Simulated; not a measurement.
**Convergence of a linear-scaling basis for random diamond-structure alloy of Si and Ge (64 atoms)**

Aim: test how closely localised support functions follow the reference on random diamond-structure alloy of Si and Ge (64 atoms), and at what cost. A setting counts as converged where the r.m.s. difference of forces stays under 1 % of the r.m.s. force.

Calculated with an electronic-structure code; Kohn-Sham DFT, PBE, PAW (set soft_2), plane waves.

## Step 1: The starting structure

The cell holds 64 atoms: 33 Si and 31 Ge. Its edges and angles: a = 11.082 Å, b = 11.082 Å, c = 11.082 Å, α = 90.0°, β = 90.0°, γ = 90.0°. It derives from Si (diamond-structure) and Ge, repeated 2×2×2. Diamond-structure Si, 2 x 2 x 2 conventional cells, 31 of 64 Si sites given to Ge at random (x = 0.484), lattice by Vegard's rule (a = 5.541 Å); minimised with a classical potential.

What the set-up can't give: The host structure and its lattice constant were typed by rule, without a check against the phase diagram. The Brillouin zone is sampled at Γ only, in a cell whose shortest periodic width is 11 Å.

## Step 2: Plane-wave single point

The first run uses the default basis; a harder plane-wave run follows as the reference for the support functions.

Contents of input.yaml:

```yaml
crystal:
  lattice:
    - [11.082, 0.0, 0.0]
    - [0.0, 11.082, 0.0]
    - [0.0, 0.0, 11.082]
  atoms:
    - { symbol: Si, position: [0.99986, 0.00077, 0.00114] }
    - { symbol: Si, position: [0.12467, 0.12414, 0.12452] }
    - { symbol: Si, position: [0.00099, 0.24667, 0.2473] }
    - { symbol: Ge, position: [0.12489, 0.3697, 0.37452] }
    - { symbol: Si, position: [0.2486, 0.00279, 0.25047] }
    - { symbol: Si, position: [0.37333, 0.12268, 0.3763] }
    - { symbol: Si, position: [0.24792, 0.25008, 0.00258] }
    - { symbol: Si, position: [0.37433, 0.37226, 0.12411] }
    - { symbol: Ge, position: [0.00275, 0.00123, 0.49943] }
    - { symbol: Si, position: [0.12609, 0.12637, 0.62441] }
    - { symbol: Ge, position: [0.9995, 0.24914, 0.75061] }
    - { symbol: Si, position: [0.12756, 0.37308, 0.87517] }
    - { symbol: Ge, position: [0.24863, 0.99862, 0.74895] }
    - { symbol: Ge, position: [0.37408, 0.12431, 0.87846] }
    - { symbol: Si, position: [0.25019, 0.24542, 0.49972] }
    - { symbol: Ge, position: [0.37199, 0.37383, 0.62461] }
    - { symbol: Ge, position: [0.00052, 0.49784, 0.99823] }
    - { symbol: Ge, position: [0.1261, 0.62714, 0.12278] }
    - { symbol: Ge, position: [0.99975, 0.75448, 0.24911] }
    - { symbol: Si, position: [0.12849, 0.87665, 0.37449] }
    - { symbol: Ge, position: [0.25137, 0.49834, 0.24883] }
    - { symbol: Ge, position: [0.3753, 0.62709, 0.37622] }
    - { symbol: Si, position: [0.24855, 0.75349, 0.99813] }
    - { symbol: Ge, position: [0.37345, 0.87782, 0.12353] }
    - { symbol: Ge, position: [0.99828, 0.49744, 0.50123] }
    - { symbol: Ge, position: [0.12773, 0.62565, 0.62536] }
    - { symbol: Ge, position: [0.00114, 0.75214, 0.75278] }
    - { symbol: Si, position: [0.12395, 0.87723, 0.87864] }
    - { symbol: Si, position: [0.24865, 0.49799, 0.7518] }
    - { symbol: Ge, position: [0.37269, 0.62604, 0.8751] }
    - { symbol: Si, position: [0.25059, 0.75373, 0.49964] }
    - { symbol: Si, position: [0.37564, 0.87598, 0.62169] }
    - { symbol: Si, position: [0.50168, 0.99856, 0.99869] }
    - { symbol: Ge, position: [0.62656, 0.12267, 0.12376] }
    - { symbol: Ge, position: [0.49902, 0.24935, 0.25185] }
    - { symbol: Si, position: [0.62739, 0.37468, 0.37471] }
    - { symbol: Si, position: [0.75006, 0.99739, 0.24962] }
    - { symbol: Ge, position: [0.87365, 0.1259, 0.37284] }
    - { symbol: Si, position: [0.7525, 0.24661, 0.99849] }
    - { symbol: Ge, position: [0.87372, 0.37204, 0.12583] }
    - { symbol: Si, position: [0.49845, 0.99898, 0.49754] }
    - { symbol: Ge, position: [0.6265, 0.12269, 0.62276] }
    - { symbol: Ge, position: [0.50019, 0.24898, 0.75026] }
    - { symbol: Ge, position: [0.62882, 0.3747, 0.87529] }
    - { symbol: Si, position: [0.75001, 0.00089, 0.75421] }
    - { symbol: Si, position: [0.87546, 0.12252, 0.87687] }
    - { symbol: Si, position: [0.75016, 0.2522, 0.49916] }
    - { symbol: Si, position: [0.87159, 0.37385, 0.62601] }
    - { symbol: Ge, position: [0.50087, 0.50025, 0.00313] }
    - { symbol: Si, position: [0.62837, 0.62595, 0.12562] }
    - { symbol: Ge, position: [0.50298, 0.75191, 0.24919] }
    - { symbol: Si, position: [0.62453, 0.87892, 0.37464] }
    - { symbol: Si, position: [0.74717, 0.49861, 0.24885] }
    - { symbol: Ge, position: [0.87251, 0.62424, 0.37303] }
    - { symbol: Si, position: [0.74832, 0.75261, 0.00196] }
    - { symbol: Si, position: [0.87337, 0.87787, 0.12287] }
    - { symbol: Ge, position: [0.5029, 0.49956, 0.50067] }
    - { symbol: Si, position: [0.6261, 0.6241, 0.62689] }
    - { symbol: Ge, position: [0.50167, 0.75259, 0.74878] }
    - { symbol: Si, position: [0.62669, 0.87664, 0.87673] }
    - { symbol: Si, position: [0.74993, 0.50009, 0.74725] }
    - { symbol: Ge, position: [0.87113, 0.6255, 0.87535] }
    - { symbol: Ge, position: [0.74636, 0.75136, 0.50028] }
    - { symbol: Ge, position: [0.87379, 0.87766, 0.627] }
kpoints:
  mp_grid: { grid: [1, 1, 1] }
hamiltonian:
  xc: pbe
scf:
  occupations: { method: gaussian, width: 0.025 }
output:
  forces: true
  stress: true
  populations: true
  dos:
    method: { smearing: { sigma: 0.1 } }
    de: 0.1
    projected: { site_lists: { Ge: [Ge], Si: [Si] } }
  eigenvalues: true
  write_density: true
  write_potential: true
  volumetric_format: npy
  elf: true
```

Launch:

```console
> dft run input.yaml --threads 4 --pin off --max-ram 8192MiB --backend cpu --events-out ev --progress --plain --runs-dir out
```

Numbers of over 12 decimals in the logs are rounded to 6 here.

The program printed:

```text
Engine: dft, aarch64-unknown-linux-gnu
Pseudopotentials: kind: paw
Pseudopotential: Si, paw, valence charge 4, recommended cutoff 420 eV (normal), Si.paw
Pseudopotential: Ge, paw, valence charge 14, recommended cutoff 420 eV (normal), Ge.paw
[... 5 lines on functional and potentials left out ...]
Crystal: 64 atoms, lattice volume = 1360.988 Å³
Basis set: ecut = 420 eV, 26745 PW (Γ), exchange–correlation on 150×150×150 points (8 copies of the dense FFT grid, shifted against one another)
Bands: 347, of which v1, the nominal top of the filled ones, is band 283 counted from 1 (282 counted from 0)
Symmetry: 1 space group operations
Space group: P1 (ITA 1), of the structure as read, at distance tolerance 1.1e-4 Å
k-points: 1
[... 5 lines on functional and potentials left out ...]
Initial density: superposition of atomic densities (neutral atoms: chi_scale 0, normalization atom), corrected by the library's trained network
Initial wavefunctions: pseudopotential atomic-orbital guess
Functional: x = pbe(κ = 0.804, μ = 0.219515), c = pbe(β = 0.066725)
SCF iter   1: F=—  HF=-154117.124002 eV  |F-HF|=—  |Δ(HF+E_count)|=         —  Δρ=2.32e-3  dr2=1.25e-1  ethr=1.77e-3  ⟨swp⟩=6.0  Hψ=1227  notcnv=0  defer=29
preconditioner: auto → Resta (q_TF=auto, 2.357 Å⁻¹)  ε∞=5.0  [insulator: Δε(μ)=0.438 eV  Ē_g=8.077 eV  σ=0.025 eV  W_gap=1.00  n_scr=304 (ndim 8)  ℏωp=16.1 eV  f_vac=0.003  D(μ)=0.00/eV (n_scr^D=0)  ε∞_Penn≈5.0]
SCF iter   2: F=—  HF=-154117.091834 eV  |F-HF|=—  |Δ(HF+E_count)|=   3.22e-2  Δρ=1.34e-3  dr2=3.73e-2  ethr=2.21e-5  ⟨swp⟩=2.0  Hψ=692  notcnv=0  defer=49
SCF iter   3: F=—  HF=-154117.090429 eV  |F-HF|=—  |Δ(HF+E_count)|=   1.41e-3  Δρ=7.45e-4  dr2=8.64e-3  ethr=6.59e-6  ⟨swp⟩=2.0  Hψ=575  notcnv=0  defer=49
SCF iter   4: F=—  HF=-154117.085035 eV  |F-HF|=—  |Δ(HF+E_count)|=   5.39e-3  Δρ=2.01e-4  dr2=8.35e-4  ethr=1.53e-6  ⟨swp⟩=2.0  Hψ=575  notcnv=0  defer=49
SCF iter   5: F=—  HF=-154117.085605 eV  |F-HF|=—  |Δ(HF+E_count)|=   5.70e-4  Δρ=6.77e-5  dr2=6.49e-5  ethr=1.47e-7  ⟨swp⟩=2.0  Hψ=575  notcnv=0  defer=49
SCF iter   6: F=—  HF=-154117.085056 eV  |F-HF|=—  |Δ(HF+E_count)|=   5.49e-4  Δρ=1.39e-5  dr2=2.50e-6  ethr=1.15e-8  ⟨swp⟩=2.0  Hψ=420  notcnv=0  defer=49
SCF iter   7: F=—  HF=-154117.085061 eV  |F-HF|=—  |Δ(HF+E_count)|=   4.36e-6  Δρ=4.89e-6  dr2=2.80e-7  ethr=4.41e-10  ⟨swp⟩=2.0  Hψ=575  notcnv=0  defer=49
SCF iter   8: F=-154117.085061 eV  HF=-154117.085061 eV  |F-HF|=3.93e-8  |Δ(HF+E_count)|=   1.22e-7  Δρ=1.54e-6  dr2=3.31e-8  ethr=1.77e-11  ⟨swp⟩=20.0  Hψ=3206  notcnv=0
SCF 1 converged in 8 iterations: F = -154117.085061 eV  dr2 = 3.31e-8
  greatest PAW one-centre occupation: 0.998 electrons in one spin orbital (limit 2), on the Ge atom at site 42 (counted from 0), in its partial waves of l = 2
SCF converged after 8 iterations
Free energy (F): -154117.085061 eV
Harris-Foulkes:  -154117.085061 eV  (|F-HF|=3.93e-8)
Internal energy: -154117.085061 eV  (E = F + TS)
E sigma→0 (E₀):  -154117.085061 eV
Fermi energy:    7.719192 eV
--- Per-component energies (eV) ---
  E_band       = -4666.599439
  E_kinetic    = 4811.667981
  E_local      = -91273.312215  (includes V_loc(G=0)·N_el)
  E_nonlocal   = 13852.907550
  E_hartree    = 40664.006663
  E_xc         = -4165.671825
  E_vxc        = -3549.502634  (∫ρ·V_xc dr)
  E_paw        = -79566.900992  (= ΣΔE_a)
  E_vpaw       = -9836.384257  (= ΣTr[D̂ρ^β])
  E_aug_tail   = 0.009259  (compensation charges beyond the density's cutoff)
  E_ewald      = -38439.791482
  E_smearing   = -0.000000  (= −TS)
  E_closure    = -0.000000  (closes the sum)
  Σ components = -154117.085061   (vs F -154117.085061, Δ=0.00e0)
--- Forces (eV/Å), atoms counted from 1 ---
  atom   1  Si    -0.01880640    -0.02368425    -0.00741011
  atom   2  Si    -0.04966778     0.06897247     0.06230647
  atom   3  Si     0.00983332    -0.02647545    -0.02653321
  atom   4  Ge     0.02129509    -0.16836704    -0.01606376
  atom   5  Si    -0.00533150    -0.02645827     0.05322555
  atom   6  Si    -0.07691622    -0.02267118     0.05187305
  atom   7  Si     0.02658647     0.04006890    -0.01165380
  atom   8  Si    -0.06861316    -0.00056752     0.00239575
  atom   9  Ge     0.15523194     0.00897203     0.00446685
  atom  10  Si     0.06124330     0.00361520    -0.07823982
  atom  11  Ge     0.01194934     0.02239893    -0.03065879
  atom  12  Si     0.03589200     0.04123636     0.02708273
  atom  13  Ge    -0.06547977    -0.04705644    -0.05895835
  atom  14  Ge     0.01368724    -0.00206085     0.13264769
[...]
atom  63  Ge    -0.14528855     0.00709076     0.03078687
  atom  64  Ge    -0.05341901     0.05421713     0.08644947
  max |Σ_I F_I| component: 9.03e-6 eV/Å
--- Stress (GPa, compression-positive) ---
        2.859155      -0.002471       0.012040
       -0.002471       2.913535       0.006145
        0.012040       0.006145       2.924270
  P = ⅓ Tr σ = 2.8990 GPa (28.990 kbar)
--- Band table (eV) ---
  k-point 0: bands = ["-17.0444", "-17.0356", "-17.0307", "-17.0271", [... 331 levels ...], "11.8403", "11.8597", "11.8815", "11.9102", "11.9331", "11.9743", "11.9916", "12.0114", "12.0302", "12.0646", "12.0702", "12.0920"]
--- Löwdin populations: 64 sites ---
  site symbol       q [e]
     0     Si      3.9688
     1     Si      3.9681
     2     Si      3.9142
[...]
63     Ge     13.9935
  spilling = 0.003218 (of n_electrons = 566.000000)
```

Elapsed: 35 s, on 4 threads of Arm Neoverse N1, shared host; peak memory 1.7 GiB.

In the SCF lines HF is the Harris–Foulkes energy and dr2 the Hartree energy of the density residual, in eV; the loop may stop once dr2 is under the threshold and the program's other checks hold. Hψ counts applications of the Hamiltonian.

The run gave:

```yaml
free_energy: -154117.0851 eV
free_energy_per_atom: -2408.0795 eV/atom
scf_cycles: 8
pressure: 2.899 GPa
r_m_s_force_component: 0.05693 eV/Å
longest_force: 0.1705 eV/Å
fermi_energy: 7.719 eV
spacing_of_highest_filled_and_lowest_empty_level: 0.4241 eV
spilling_of_the_projection: 0.003218
```

The r.m.s. force component of 0.057 eV/Å and the pressure of 2.9 GPa set the scale for the differences below.

## Step 3: Plane waves at 750 eV (750 eV)

The grid of the support functions holds more waves than the default cutoff, so they are judged against a harder plane-wave run.

input.yaml, the sections that differ from step 2:

```yaml
output:
  forces: true
  eigenvalues: true
basis:
  ecutwfc: "750 eV"
# crystal, kpoints, hamiltonian, scf: as in step 2
```

The program printed:

```text
[...]
Crystal: 64 atoms, lattice volume = 1360.988 Å³
Basis set: ecut = 750 eV, 63461 PW (Γ), exchange–correlation on 200×200×200 points (8 copies of the dense FFT grid, shifted against one another)
Bands: 347, of which v1, the nominal top of the filled ones, is band 283 counted from 1 (282 counted from 0)
Symmetry: 1 space group operations
[...]
k-points: 1
[...]
SCF iter   1: F=—  HF=-154117.166614 eV  |F-HF|=—  |Δ(HF+E_count)|=         —  Δρ=2.35e-3  dr2=1.26e-1  ethr=1.77e-3  ⟨swp⟩=6.0  Hψ=1249  notcnv=0  defer=32
[...]
SCF iter   3: F=—  HF=-154117.134527 eV  |F-HF|=—  |Δ(HF+E_count)|=   1.12e-3  Δρ=7.55e-4  dr2=8.51e-3  ethr=6.63e-6  ⟨swp⟩=2.0  Hψ=582  notcnv=0  defer=24
automatic band count: iteration 3 solves 328 bands in place of 347: the levels show a gap, and the empty bands left out lie too high to hold charge; the band table lists the bands solved (type scf.n_extra_bands for more)
SCF iter   4: F=—  HF=-154117.128612 eV  |F-HF|=—  |Δ(HF+E_count)|=   5.91e-3  Δρ=2.10e-4  dr2=9.27e-4  ethr=1.50e-6  ⟨swp⟩=2.0  Hψ=575  notcnv=0  defer=24
[...]
SCF iter   8: F=-154117.128448 eV  HF=-154117.128448 eV  |F-HF|=9.16e-8  |Δ(HF+E_count)|=   1.28e-7  Δρ=1.60e-6  dr2=3.36e-8  ethr=1.77e-11  ⟨swp⟩=11.0  Hψ=1462  notcnv=0
SCF 1 converged in 8 iterations: F = -154117.128448 eV  dr2 = 3.36e-8
[...]
SCF converged after 8 iterations
Free energy (F): -154117.128448 eV
[...]
Internal energy: -154117.128448 eV  (E = F + TS)
E sigma→0 (E₀):  -154117.128448 eV
Fermi energy:    7.719003 eV
[...]
Σ components = -154117.128448   (vs F -154117.128448, Δ=0.00e0)
--- Forces (eV/Å), atoms counted from 1 ---
  atom   1  Si    -0.01882124    -0.02367175    -0.00738315
  atom   2  Si    -0.04968787     0.06898044     0.06230070
  atom   3  Si     0.00982364    -0.02656199    -0.02659332
  atom   4  Ge     0.02127816    -0.16857383    -0.01607592
[...]
atom  64  Ge    -0.05348623     0.05430910     0.08655537
  max |Σ_I F_I| component: 9.97e-6 eV/Å
--- Band table (eV) ---
[...]
```

Elapsed: 45 s, on 4 threads; peak memory 3.3 GiB.

Forces differ from the reference by 0.07 meV/Å r.m.s., 0.12 % of their size, well within a tolerance of 1 %; the energy by -0.68 meV/atom.

## Step 4: Support functions medium

The cell is solved in localised support functions. Besides, the program derives a nominal cutoff of 420 eV for this run, against the reference's 750.

This step: Kohn-Sham DFT, PBE, PAW (set soft_2), localised support functions (medium).

input.yaml, the sections that differ from step 3:

```yaml
scf:
  occupations: { method: gaussian, width: 0.025 }
  eigensolver: { kind: { support_functions: { accuracy: medium } } }
  max_iter: 150
# crystal, kpoints, hamiltonian, output: as in step 3
# basis: removed
```

The program printed:

```text
Warning: scf.eigensolver.kind.support_functions: disabling space-group detection — the functions' gradient is summed over unrotated k-points, so no spatial operation reduces the k-mesh or symmetrises the density; time reversal is kept, so that k and −k are solved as one point where they differ and the mesh holds both, and exact exchange and, on two spinor components, a DFT+U term hold to it where the run has them: [...]
settings of this run that can trade accuracy for cost: scf.eigensolver.kind.support_functions [...]
[...]
Crystal: 64 atoms, lattice volume = 1360.988 Å³
Basis set: ecut = 420 eV, 26745 PW (Γ), exchange–correlation on 150×150×150 points (8 copies of the dense FFT grid, shifted against one another)
Bands: 340, of which v1, the nominal top of the filled ones, is band 283 counted from 1 (282 counted from 0)
Symmetry: 1 space group operations
k-points: 1
[...]
SCF iter   1: F=—  HF=-154107.779027 eV  |F-HF|=—  |Δ(HF+E_count)|=         —  Δρ=3.75e-2  dr2=1.76e1  ethr=1.00e-1
[...]
SCF iter  12: F=—  HF=-154117.126974 eV  |F-HF|=—  |Δ(HF+E_count)|=   5.41e-4  Δρ=7.16e-6  dr2=3.27e-7  ethr=1.38e-10  κ⁻¹=2.0e-6(r=7)
SCF iter  13: F=-154117.127410 eV  HF=-154117.127411 eV  |F-HF|=9.14e-8  |Δ(HF+E_count)|=   4.37e-4  Δρ=1.62e-6  dr2=2.42e-8  ethr=5.77e-11
SCF 1 converged in 13 iterations: F = -154117.133727 eV  dr2 = 2.42e-8
[...]
SCF converged after 13 iterations
Stability not checked: this state was not tested for a lower state beside it, because the mixer in use, unlike msr1, does not test its closes by its own steps (another_mixer; see scf.mixing.algorithm and scf.lower_state_search)
Free energy (F): -154117.133727 eV
[...]
Internal energy: -154117.133727 eV  (E = F + TS)
E sigma→0 (E₀):  -154117.133727 eV
Fermi energy:    7.719019 eV
[...]
Σ components = -154117.133727   (vs F -154117.133727, Δ=0.00e0)
--- Forces (eV/Å), atoms counted from 1 ---
  atom   1  Si    -0.01883593    -0.02367818    -0.00735679
  atom   2  Si    -0.04982546     0.06896787     0.06226612
  atom   3  Si     0.00988544    -0.02657567    -0.02668411
  atom   4  Ge     0.02117275    -0.16842788    -0.01618382
[...]
atom  64  Ge    -0.05343338     0.05427622     0.08660390
  max |Σ_I F_I| component: 6.10e-4 eV/Å
--- Band table (eV) ---
[...]
```

Wall time 3.2 min (4 threads); peak memory 3.3 GiB; 12 min of CPU time.

The program notes that the band table was not solved further than the SCF left it and it switched symmetry off.

Keys that differ from the reference: basis.ecutwfc removed, support_functions.accuracy = "medium" and scf.max_iter = 150.

Forces differ from the reference by 0.11 meV/Å r.m.s., 0.19 % of their size, well within a tolerance of 1 %; the energy by -0.083 meV/atom. It took 4.2 times the reference's time (shared host, so rough). The two runs also began from different starting densities, which bears on cycles and time.

## Step 5: Support functions low

With localised support functions most steps grow linearly with size, though the diagonalisation grows faster unless the density matrix is cut; this run measures error and cost at this size. Besides, the program derives a nominal cutoff of 420 eV for this run, against the reference's 750.

This step: Kohn-Sham DFT, PBE, PAW (set soft_2), localised support functions (low).

input.yaml, the sections that differ from step 4:

```yaml
scf:
  occupations: { method: gaussian, width: 0.025 }
  eigensolver: { kind: { support_functions: { accuracy: low } } }
  max_iter: 150
# crystal, kpoints, hamiltonian, output: as in step 4
```

The program printed:

```text
[...]
Crystal: 64 atoms, lattice volume = 1360.988 Å³
Basis set: ecut = 420 eV, 26745 PW (Γ), exchange–correlation on 150×150×150 points (8 copies of the dense FFT grid, shifted against one another)
Bands: 340, of which v1, the nominal top of the filled ones, is band 283 counted from 1 (282 counted from 0)
Symmetry: 1 space group operations
k-points: 1
[...]
SCF iter   1: F=—  HF=-154107.779027 eV  |F-HF|=—  |Δ(HF+E_count)|=         —  Δρ=3.75e-2  dr2=1.76e1  ethr=1.00e-1
[...]
SCF iter  10: F=—  HF=-154117.125738 eV  |F-HF|=—  |Δ(HF+E_count)|=   9.33e-4  Δρ=3.00e-5  dr2=7.17e-6  ethr=2.54e-9  κ⁻¹=3.7e-7(r=7)
SCF iter  11: F=-154117.126426 eV  HF=-154117.126432 eV  |F-HF|=6.10e-6  |Δ(HF+E_count)|=   6.95e-4  Δρ=1.09e-5  dr2=7.83e-7  ethr=1.27e-9
SCF 1 converged in 11 iterations: F = -154117.133724 eV  dr2 = 7.83e-7
[...]
SCF converged after 11 iterations
[...]
Free energy (F): -154117.133724 eV
[...]
Internal energy: -154117.133724 eV  (E = F + TS)
E sigma→0 (E₀):  -154117.133724 eV
Fermi energy:    7.719051 eV
[...]
Σ components = -154117.133724   (vs F -154117.133724, Δ=0.00e0)
--- Forces (eV/Å), atoms counted from 1 ---
  atom   1  Si    -0.01884396    -0.02367287    -0.00736593
  atom   2  Si    -0.04984642     0.06896864     0.06225593
  atom   3  Si     0.00990147    -0.02657647    -0.02668444
  atom   4  Ge     0.02116958    -0.16848445    -0.01619121
[...]
atom  64  Ge    -0.05346295     0.05429402     0.08663066
  max |Σ_I F_I| component: 6.65e-4 eV/Å
--- Band table (eV) ---
[...]
```

It took 2.8 min on 4 threads; peak memory 3.3 GiB.

Keys that differ from the reference: basis.ecutwfc removed, support_functions.accuracy = "low" and scf.max_iter = 150.

Forces differ from the reference by 0.12 meV/Å r.m.s., 0.21 % of their size, well within a tolerance of 1 %; the energy by -0.082 meV/atom. It took 3.8 times the reference's time (shared host, so rough). The two runs also began from different starting densities, which bears on cycles and time.

(Continued in part 2 of 3.)

[Logs are printed without paths, hosts, clocks, repeated set-up lines and the standing remarks that a program may print on its own settings, such as how far it seeks lower states.]

[Hosts, paths, dates, database ids (printed as entryN), source tags and the programs' standing remarks are cut or masked in the printed files.]
